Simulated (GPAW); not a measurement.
## OH/Ni(100): work function by functional and basis

How far do functional and basis move the work function of OH/Ni(100)?

Calculated with GPAW 26.7.0; GPAW, PAW setups; slab in vacuum, relaxation, in the first sound run; inputs show where later runs differ.

### Step 1. The starting structure

The cell holds 6 atoms: 4 Ni, 1 O and 1 H. Cell: a = 2.489 Å, b = 2.489 Å, c = 24.160 Å, α = 90.0°, β = 90.0°, γ = 90.0°. Vacuum lies along c.

### Step 2. Relaxing the atoms

Forces are removed first; all later runs use this geometry. The lowest 3 atoms are held at bulk positions and keep their forces.

run.py

```python
import json
import numpy as np
from ase import Atoms
from ase.constraints import FixAtoms
from ase.optimize import BFGS
from gpaw import GPAW, PW

slab = Atoms(
    ['Ni', 'Ni', 'Ni', 'Ni', 'O', 'H'],
    positions=[
        [1.24451, 1.24451, 8.00000],
        [0.00000, 0.00000, 9.76000],
        [1.24451, 1.24451, 11.52000],
        [0.00000, 0.00000, 13.28000],
        [0.00000, 0.00000, 15.18000],
        [0.00000, 0.00000, 16.16000]],
    cell=[[2.48902, 0.0, 0.0], [0.0, 2.48902, 0.0], [0.0, 0.0, 24.16]],
    pbc=[True, True, False],
    magmoms=[0.7, 0.7, 0.7, 0.7, 0.0, 0.0])

slab.calc = GPAW(mode=PW(500), xc='PBE', kpts={'size': (13, 13, 1), 'gamma': True},
                 occupations={'name': 'fermi-dirac', 'width': 0.1}, nbands='160%',
                 convergence={'density': 1e-05}, maxiter=200,
                 poissonsolver={'dipolelayer': 'xy'},
                 symmetry={'tolerance': 1e-3, 'extra_ids': [1, 1, 1, 0, 0, 0]}, txt='slab.txt')
result = {}
slab.set_constraint(FixAtoms([0, 1, 2]))
path = []
opt = BFGS(slab, maxstep=0.2)
opt.attach(lambda: path.append((slab.get_potential_energy(), slab.positions.tolist(), slab.get_forces().tolist())))
result['relaxed'] = bool(opt.run(fmax=0.03, steps=40))
result['path'] = path
energy = slab.get_potential_energy()
fermi = slab.calc.get_fermi_level()
v = slab.calc.get_electrostatic_potential().mean((0, 1)) - fermi
n = slab.calc.get_pseudo_density().mean((0, 1))
L = slab.cell[2, 2]
z = np.arange(len(v)) * L / len(v)
low, high = slab.positions[:, 2].min(), slab.positions[:, 2].max()
below, above = np.interp([low - 5.8, high + 5.8], z, v)
slopes = [np.interp(x, z, np.gradient(v, z)) for x in (low - 5.8, high + 5.8)]
eps = np.array([[slab.calc.get_eigenvalues(k, s) for k in range(len(slab.calc.get_ibz_k_points()))]
                for s in range(slab.calc.get_number_of_spins())]) - fermi
top, bottom = eps[eps < 0].max(), eps[eps > 0].min()
dipole = slab.get_dipole_moment()[2]
print(f'energy {energy:.4f} eV, Fermi level {fermi:.4f} eV, dipole {dipole:.5f} e A')
print(f'potential 5.8 A off the faces, from the Fermi level: lower {below:.4f} eV, upper {above:.4f} eV')
print(f'slope of the potential there: lower {slopes[0]:.5f}, upper {slopes[1]:.5f} eV/A')
print(f'nearest levels on the mesh: {top:.4f} and {bottom:.4f} eV')
print('magnetic moment', round(slab.get_magnetic_moment(), 3))
result.update(energy=energy, fermi=fermi, dipole=dipole, below=below, above=above, slopes=slopes, edges=[top, bottom],
              z=z.tolist(), v=v.tolist(), n=n.tolist(), positions=slab.positions.tolist(),
              forces=slab.get_forces(apply_constraint=False).tolist(), moments=slab.get_magnetic_moments().tolist())
json.dump(result, open('result.json', 'w'))
```

Launch:

```sh
OMP_NUM_THREADS=1 OPENBLAS_NUM_THREADS=1 python run.py
```

Log:

```text
Step          Energy          fmax
BFGS:    0      -36.481482        1.033443
BFGS:    1      -36.501850        0.839298
BFGS:    2      -36.532367        0.614017
BFGS:    3      -36.538928        0.309882
BFGS:    4      -36.539975        0.138286
BFGS:    5      -36.541044        0.176999
BFGS:    6      -36.543837        0.301256
BFGS:    7      -36.548123        0.374466
BFGS:    8      -36.551778        0.292950
BFGS:    9      -36.553232        0.043735
BFGS:   10      -36.553276        0.001196
energy -36.4382 eV, Fermi level 0.4199 eV, dipole 0.08664 e A
potential 5.8 A off the faces, from the Fermi level: lower 4.9681 eV, upper 2.4120 eV
slope of the potential there: lower -0.00128, upper 0.00011 eV/A
nearest levels on the mesh: -0.0124 and 0.0019 eV
magnetic moment 3.355
```

It took 1.8 h on 1 thread of Arm Neoverse V1, shared host; peak memory 0.43 GiB.

Relaxation path:

```tsv
step	energy less that of the first step (eV)	largest force (eV/Å)
1	0.0000	1.0334
2	-0.0207	0.8393
3	-0.0528	0.6140
4	-0.0588	0.3099
5	-0.0599	0.1383
6	-0.0611	0.1770
7	-0.0641	0.3013
8	-0.0686	0.3745
9	-0.0723	0.2929
10	-0.0736	0.0437
11	-0.0736	0.0012
```

The atoms that moved most (Å):

```tsv
atom	dx	dy	dz	length
H6	0.000	0.000	-0.115	0.115
O5	0.000	0.000	-0.102	0.102
Ni4	0.000	0.000	0.007	0.007
```

Final coordinates:

```
Ni O H
1.0
     2.48902    0.00000    0.00000
     0.00000    2.48902    0.00000
     0.00000    0.00000   24.16000
Ni O H
4 1 1
Direct
  0.50000 0.50000 0.33113
  0.00000 0.00000 0.40397
  0.50000 0.50000 0.47682
  0.00000 0.00000 0.54996
  0.00000 0.00000 0.62409
  0.00000 0.00000 0.66411
```

Numbers from this step:

```
dipole along the normal                    : 0.08664 e·Å
levels nearest the Fermi level on the mesh : -0.01244, 0.001913 eV from the Fermi level
upper work function                        : 2.412 eV
lower work function                        : 4.968 eV
site moments                               : 0.7768, 0.6919, 0.6649, 0.9479, 0.2864, 0.003408 μB
sum of the site moments                    : 3.371 μB
```

The electrostatic potential energy of an electron (without an applied field's), less the Fermi level, planar mean oscillates, so the rows of the table below give means over windows of 1 Å about each position, cut where the curve ends. Its maxima inside the range that stand out by 2 % of the span (Å: eV): 0.5: 4.97, 8.9: -2.11, 10.6: -2.24, 12.4: -2.22, 14.4: 2.37, 15.8: 1.36. Its minima: 8.0: -15.7, 9.8: -15.9, 11.5: -15.9, 13.3: -15.9, 15.1: -10.2, 16.0: -0.353.

Table of electrostatic potential energy of an electron (without an applied field's), less the Fermi level, planar mean by z; means over each step:

```tsv
z (Å)	electrostatic potential energy of an electron (without an applied field's), less the Fermi level, planar mean (eV)
0	4.48
1	4.97
2	4.97
3	4.97
4	4.96
5	4.94
6	4.65
7	0.888
8	-11.9
9	-5.08
10	-11.0
11	-7.55
12	-8.05
13	-10.5
14	-3.15
15	-4.40
16	0.561
17	2.07
18	2.38
19	2.41
20	2.41
21	2.41
22	2.41
23	2.41
24	2.65
```

The pseudo valence density, planar mean by z:

```tsv
z (Å)	pseudo valence density, planar mean (e/Å³)
4.5	1.9e-4
5.0	6.8e-4
5.5	0.00249
6.0	0.00876
6.5	0.0322
7.0	0.122
7.5	0.820
8.0	3.15
8.5	0.852
9.0	0.422
9.5	2.15
10.0	2.27
10.5	0.432
11.0	0.795
11.5	3.14
12.0	0.938
12.5	0.400
13.0	1.98
13.5	2.42
14.0	0.336
14.5	0.384
15.0	1.08
15.5	0.593
16.0	0.226
16.5	0.0540
17.0	0.0102
17.5	0.00244
18.0	6.7e-4
18.5	2.2e-4
```

Site moment by atom:

```tsv
atom	site moment (μB)
Ni1	0.777
Ni2	0.692
Ni3	0.665
Ni4	0.948
O5	0.286
H6	0.003
```

The relaxation lowered the energy of the cell by 0.0736 eV (energies extrapolated to zero smearing; the optimiser's log prints free energies). The largest force left on a free atom is 0.0012 eV/Å.

### Step 3. Plane waves, PBE

The work function is the vacuum plateau of the electrostatic potential less the Fermi level; a dipole layer lets the two faces have plateaus of their own.

This step: GPAW, PAW setups; slab in vacuum (GPAW 26.7.0).

run.py, as its differences from that of step 2:

```diff
@@ -3,4 +3,2 @@
 from ase import Atoms
-from ase.constraints import FixAtoms
-from ase.optimize import BFGS
 from gpaw import GPAW, PW
@@ -13,5 +11,5 @@
         [1.24451, 1.24451, 11.52000],
-        [0.00000, 0.00000, 13.28000],
-        [0.00000, 0.00000, 15.18000],
-        [0.00000, 0.00000, 16.16000]],
+        [-0.00000, 0.00000, 13.28713],
+        [-0.00000, 0.00000, 15.07796],
+        [-0.00000, -0.00000, 16.04494]],
     cell=[[2.48902, 0.0, 0.0], [0.0, 2.48902, 0.0], [0.0, 0.0, 24.16]],
@@ -24,10 +22,4 @@
                  poissonsolver={'dipolelayer': 'xy'},
-                 symmetry={'tolerance': 1e-3, 'extra_ids': [1, 1, 1, 0, 0, 0]}, txt='slab.txt')
+                 symmetry={'tolerance': 1e-3}, txt='slab.txt')
 result = {}
-slab.set_constraint(FixAtoms([0, 1, 2]))
-path = []
-opt = BFGS(slab, maxstep=0.2)
-opt.attach(lambda: path.append((slab.get_potential_energy(), slab.positions.tolist(), slab.get_forces().tolist())))
-result['relaxed'] = bool(opt.run(fmax=0.03, steps=40))
-result['path'] = path
 energy = slab.get_potential_energy()
```

Log:

```text
energy -36.4382 eV, Fermi level 0.4200 eV, dipole 0.08669 e A
potential 5.8 A off the faces, from the Fermi level: lower 4.9682 eV, upper 2.4117 eV
slope of the potential there: lower -0.00129, upper 0.00011 eV/A
nearest levels on the mesh: -0.0124 and 0.0019 eV
magnetic moment 3.355
```

Run time: 15 min. Hardware: 1 thread; peak memory 0.43 GiB.

Numbers from this step:

```yaml
dipole_along_the_normal: 0.08669 e·Å
levels_nearest_the_fermi_level_on_the_mesh: -0.01235, 0.001892 eV from the Fermi level
site_moments: 0.7768, 0.6919, 0.6649, 0.9479, 0.2865, 0.003404 μB
```

Electrostatic potential energy of an electron (without an applied field's), less the Fermi level, planar mean against z:

```tsv
z (Å)	electrostatic potential energy of an electron (without an applied field's), less the Fermi level, planar mean (eV)
0.0	3.69
0.5	4.97
1.0	4.97
1.5	4.97
2.0	4.97
2.5	4.97
3.0	4.97
3.5	4.97
4.0	4.96
4.5	4.96
5.0	4.95
5.5	4.90
6.0	4.72
6.5	4.09
7.0	1.82
7.5	-6.02
8.0	-15.6
8.5	-6.43
9.0	-2.62
9.5	-12.4
10.0	-12.9
10.5	-2.92
11.0	-6.22
11.5	-15.9
12.0	-7.06
12.5	-2.57
13.0	-11.9
13.5	-13.5
14.0	-1.66
14.5	2.18
15.0	-9.17
15.5	-0.425
16.0	-0.133
16.5	1.41
17.0	2.16
17.5	2.33
18.0	2.39
18.5	2.40
19.0	2.41
19.5	2.41
20.0	2.41
20.5	2.41
21.0	2.41
21.5	2.41
22.0	2.41
22.5	2.41
23.0	2.41
23.5	2.41
24.0	3.10
```

The pseudo valence density, planar mean oscillates, so the rows of the table below give means over windows of 1.74 Å about each position, cut where the curve ends. Its maxima inside the range that stand out by 2 % of the span (Å: e/Å³): 7.9: 3.21, 9.7: 3.15, 11.6: 3.22, 13.3: 3.30, 15.1: 1.14. Its minima: 8.9: 0.370, 10.6: 0.369, 12.4: 0.368, 14.1: 0.241.

The pseudo valence density, planar mean by z; means over each step:

```tsv
z (Å)	pseudo valence density, planar mean (e/Å³)
4.35	2.7e-4
6.09	0.0233
7.83	1.42
9.57	1.48
11.31	1.48
13.05	1.46
14.79	0.624
16.53	0.105
18.27	7.1e-4
20.01	1.8e-5
```

Force by atom:

```tsv
atom	x (eV/Å)	y (eV/Å)	z (eV/Å)	size
Ni1	0.000	0.000	0.254	0.254
Ni2	0.000	0.000	-0.396	0.396
Ni3	0.000	0.000	0.112	0.112
Ni4	0.000	0.000	-0.001	0.001
O5	0.000	0.000	0.001	0.001
H6	0.000	0.000	-0.001	0.001
```

The potential is flat to 0.001 eV/Å where it is read, so the vacuum is wide enough.

### Step 4. Self-consistent run

The same geometry under vdW-DF2, to see how far the functional moves the levels against the vacuum (the van der Waals functionals take revPBE setups).

run.py, as its differences from that of step 3:

```diff
@@ -18,3 +18,3 @@
 
-slab.calc = GPAW(mode=PW(500), xc='PBE', kpts={'size': (13, 13, 1), 'gamma': True},
+slab.calc = GPAW(mode=PW(500), xc='vdW-DF2', kpts={'size': (13, 13, 1), 'gamma': True},
                  occupations={'name': 'fermi-dirac', 'width': 0.1}, nbands='160%',
```

Log:

```text
gpaw.KohnShamConvergenceError
```

Elapsed: 72 min, on 1 thread; peak memory 0.57 GiB.

No converged result was reached; the numbers in the log don't describe the system.

### Step 5. OptPBE vdW: xc = "optPBE-vdW"

The same geometry under optPBE-vdW, to see how far the functional moves the levels against the vacuum (the van der Waals functionals take revPBE setups).

run.py, as its differences from that of step 4:

```diff
@@ -18,3 +18,3 @@
 
-slab.calc = GPAW(mode=PW(500), xc='vdW-DF2', kpts={'size': (13, 13, 1), 'gamma': True},
+slab.calc = GPAW(mode=PW(500), xc='optPBE-vdW', kpts={'size': (13, 13, 1), 'gamma': True},
                  occupations={'name': 'fermi-dirac', 'width': 0.1}, nbands='160%',
```

Log:

```text
energy -79.7665 eV, Fermi level 0.2278 eV, dipole 0.07899 e A
potential 5.8 A off the faces, from the Fermi level: lower 5.1309 eV, upper 2.7988 eV
slope of the potential there: lower -0.00134, upper 0.00015 eV/A
nearest levels on the mesh: -0.0019 and 0.0006 eV
magnetic moment 3.246
```

Run time: 18 min. Hardware: 1 thread; peak memory 0.56 GiB.

This step gave:

* dipole along the normal: 0.07899 e·Å
* levels nearest the Fermi level on the mesh: -0.001876, 6.42e-4 eV from the Fermi level
* upper work function: 2.799 eV
* lower work function: 5.131 eV
* site moments: 0.7455, 0.6673, 0.6377, 0.9148, 0.2833, 0.003208 μB
* sum of the site moments: 3.252 μB

The electrostatic potential energy of an electron (without an applied field's), less the Fermi level, planar mean oscillates, so the rows of the table below give means over windows of 1 Å about each position, cut where the curve ends. Its maxima inside the range that stand out by 2 % of the span (Å: eV): 0.5: 5.13, 8.9: -2.15, 10.6: -2.27, 12.4: -2.27, 14.4: 2.42, 15.8: 1.56. Its minima: 8.0: -15.6, 9.8: -15.8, 11.5: -15.8, 13.3: -15.7, 15.1: -10.0, 16.0: -0.121.

Electrostatic potential energy of an electron (without an applied field's), less the Fermi level, planar mean against z; means over each step:

```tsv
z (Å)	electrostatic potential energy of an electron (without an applied field's), less the Fermi level, planar mean (eV)
0	4.69
1	5.13
2	5.13
3	5.13
4	5.13
5	5.09
6	4.76
7	0.941
8	-11.8
9	-5.09
10	-10.9
11	-7.53
12	-8.02
13	-10.5
14	-3.10
15	-4.24
16	0.790
17	2.40
18	2.75
19	2.79
20	2.80
21	2.80
22	2.80
23	2.80
24	3.02
```

The pseudo valence density, planar mean oscillates, so the rows of the table below give means over windows of 1.74 Å about each position, cut where the curve ends. Its maxima inside the range that stand out by 2 % of the span (Å: e/Å³): 7.9: 3.22, 9.7: 3.16, 11.6: 3.23, 13.3: 3.31, 15.1: 1.15. Its minima: 8.9: 0.365, 10.6: 0.364, 12.4: 0.364, 14.1: 0.237.

Pseudo valence density, planar mean against z; means over each step:

```tsv
z (Å)	pseudo valence density, planar mean (e/Å³)
2.61	5.3e-6
4.35	3.4e-4
6.09	0.0233
7.83	1.42
9.57	1.48
11.31	1.48
13.05	1.46
14.79	0.623
16.53	0.106
18.27	8.3e-4
20.01	2.9e-5
```

Site moment by atom:

```tsv
atom	site moment (μB)
Ni1	0.746
Ni2	0.667
Ni3	0.638
Ni4	0.915
O5	0.283
H6	0.003
```

Force by atom:

```tsv
atom	x (eV/Å)	y (eV/Å)	z (eV/Å)	size
Ni1	0.000	0.000	-0.155	0.155
Ni2	0.000	0.000	-0.355	0.355
Ni3	0.000	0.000	0.099	0.099
Ni4	0.000	0.000	0.059	0.059
O5	0.000	0.000	0.241	0.241
H6	0.000	0.000	0.082	0.082
```

The upper face's work function is 2.799 eV, against 2.412 eV in the first plane-wave PBE run at this geometry.

### Step 6. Self-consistent run: xc = "revPBE"

The same geometry under revPBE, to see how far the functional moves the levels against the vacuum.

run.py, as its differences from that of step 5:

```diff
@@ -18,3 +18,3 @@
 
-slab.calc = GPAW(mode=PW(500), xc='optPBE-vdW', kpts={'size': (13, 13, 1), 'gamma': True},
+slab.calc = GPAW(mode=PW(500), xc='revPBE', kpts={'size': (13, 13, 1), 'gamma': True},
                  occupations={'name': 'fermi-dirac', 'width': 0.1}, nbands='160%',
```

Log:

```text
energy -34.4990 eV, Fermi level 0.5459 eV, dipole 0.08627 e A
potential 5.8 A off the faces, from the Fermi level: lower 4.8268 eV, upper 2.2827 eV
slope of the potential there: lower -0.00129, upper 0.00013 eV/A
nearest levels on the mesh: -0.0154 and 0.0003 eV
magnetic moment 3.381
```

It took 20 min on 1 thread; peak memory 0.43 GiB.

This step gave:

| Property | Result |
| --- | --- |
| dipole along the normal | 0.08627 e·Å |
| levels nearest the Fermi level on the mesh | -0.01540, 2.97e-4 eV from the Fermi level |
| upper work function | 2.283 eV |
| lower work function | 4.827 eV |
| site moments | 0.7821, 0.6968, 0.6708, 0.9585, 0.2946, 0.003325 μB |
| sum of the site moments | 3.406 μB |

The electrostatic potential energy of an electron (without an applied field's), less the Fermi level, planar mean oscillates, so the rows of the table below give means over windows of 1 Å about each position, cut where the curve ends. Its maxima inside the range that stand out by 2 % of the span (Å: eV): 0.5: 4.83, 8.9: -2.23, 10.6: -2.36, 12.4: -2.35, 14.4: 2.24, 15.8: 1.26. Its minima: 8.0: -15.8, 9.8: -16.0, 11.5: -16.0, 13.3: -16.0, 15.1: -10.3, 16.0: -0.458.

Table of electrostatic potential energy of an electron (without an applied field's), less the Fermi level, planar mean by z; means over each step:

z (Å), electrostatic potential energy of an electron (without an applied field's), less the Fermi level, planar mean (eV) and a bar from the least value:
```
        0        4.3 #############################
        1        4.8 ##############################
        2        4.8 ##############################
        3        4.8 ##############################
        4        4.8 ##############################
        5        4.8 ##############################
        6        4.5 #############################
        7        0.8 #######################
        8      -12.0 
        9       -5.2 ############
       10      -11.1 ##
       11       -7.7 ########
       12       -8.2 #######
       13      -10.7 ##
       14       -3.3 ################
       15       -4.5 #############
       16        0.5 ######################
       17        1.9 #########################
       18        2.2 #########################
       19        2.3 #########################
       20        2.3 #########################
       21        2.3 #########################
       22        2.3 #########################
       23        2.3 #########################
       24        2.5 ##########################
```

The upper face's work function is 2.283 eV, against 2.412 eV in the first plane-wave PBE run at this geometry.

### Step 7. Self-consistent run: xc = "LDA"

The same geometry under LDA, to see how far the functional moves the levels against the vacuum.

run.py, as its differences from that of step 6:

```diff
@@ -18,3 +18,3 @@
 
-slab.calc = GPAW(mode=PW(500), xc='revPBE', kpts={'size': (13, 13, 1), 'gamma': True},
+slab.calc = GPAW(mode=PW(500), xc='LDA', kpts={'size': (13, 13, 1), 'gamma': True},
                  occupations={'name': 'fermi-dirac', 'width': 0.1}, nbands='160%',
```

Log:

```text
energy -41.4523 eV, Fermi level 0.0685 eV, dipole 0.09049 e A
potential 5.8 A off the faces, from the Fermi level: lower 5.3163 eV, upper 2.6485 eV
slope of the potential there: lower -0.00129, upper 0.00010 eV/A
nearest levels on the mesh: -0.0003 and 0.0033 eV
magnetic moment 3.172
```

Elapsed: 17 min, on 1 thread; peak memory 0.42 GiB.

Numbers from this step:

```
dipole along the normal                    : 0.09049 e·Å
levels nearest the Fermi level on the mesh : -2.64e-4, 0.003288 eV from the Fermi level
upper work function                        : 2.648 eV
lower work function                        : 5.316 eV
site moments                               : 0.7446, 0.6607, 0.6294, 0.8794, 0.2457, 0.003262 μB
sum of the site moments                    : 3.163 μB
```

The electrostatic potential energy of an electron (without an applied field's), less the Fermi level, planar mean oscillates, so the rows of the table below give means over windows of 1 Å about each position, cut where the curve ends. Its maxima inside the range that stand out by 2 % of the span (Å: eV): 0.5: 5.32, 8.9: -1.60, 10.6: -1.72, 12.4: -1.72, 14.4: 2.85, 15.8: 1.62. Its minima: 8.0: -15.3, 9.8: -15.5, 11.5: -15.4, 13.2: -15.4, 15.1: -9.95, 16.0: -0.124.

The electrostatic potential energy of an electron (without an applied field's), less the Fermi level, planar mean by z; means over each step:

```tsv
z (Å)	electrostatic potential energy of an electron (without an applied field's), less the Fermi level, planar mean (eV)
0	4.81
1	5.32
2	5.32
3	5.32
4	5.31
5	5.29
6	5.01
7	1.29
8	-11.4
9	-4.57
10	-10.5
11	-7.06
12	-7.56
13	-10.1
14	-2.62
15	-4.09
16	0.804
17	2.30
18	2.62
19	2.65
20	2.65
21	2.65
22	2.65
23	2.65
24	2.90
```

The upper face's work function is 2.648 eV, against 2.412 eV in the first plane-wave PBE run at this geometry.

### Step 8. Self-consistent run: xc = "RPBE"

The same geometry under RPBE, to see how far the functional moves the levels against the vacuum.

run.py, as its differences from that of step 7:

```diff
@@ -18,3 +18,3 @@
 
-slab.calc = GPAW(mode=PW(500), xc='LDA', kpts={'size': (13, 13, 1), 'gamma': True},
+slab.calc = GPAW(mode=PW(500), xc='RPBE', kpts={'size': (13, 13, 1), 'gamma': True},
                  occupations={'name': 'fermi-dirac', 'width': 0.1}, nbands='160%',
```

Log:

```text
energy -34.1179 eV, Fermi level 0.5595 eV, dipole 0.08437 e A
potential 5.8 A off the faces, from the Fermi level: lower 4.8034 eV, upper 2.3147 eV
slope of the potential there: lower -0.00129, upper 0.00013 eV/A
nearest levels on the mesh: -0.0025 and 0.0071 eV
magnetic moment 3.39
```

Run time: 17 min. Hardware: 1 thread; peak memory 0.43 GiB.

This step gave:

- dipole along the normal: 0.08437 e·Å
- levels nearest the Fermi level on the mesh: -0.002463, 0.007057 eV from the Fermi level
- upper work function: 2.315 eV
- lower work function: 4.803 eV
- site moments: 0.7841, 0.6987, 0.6730, 0.9619, 0.2969, 0.003303 μB
- sum of the site moments: 3.418 μB

The upper face's work function is 2.315 eV, against 2.412 eV in the first plane-wave PBE run at this geometry.

(Part 1 of 2 ends here.)

[Logs are printed without paths, hosts, clocks, repeated set-up lines and the standing remarks that a program may print on its own settings, such as how far it seeks lower states.]

[Hosts, paths, dates, database ids (printed as entryN), source tags and the programs' standing remarks are cut or masked in the printed files.]
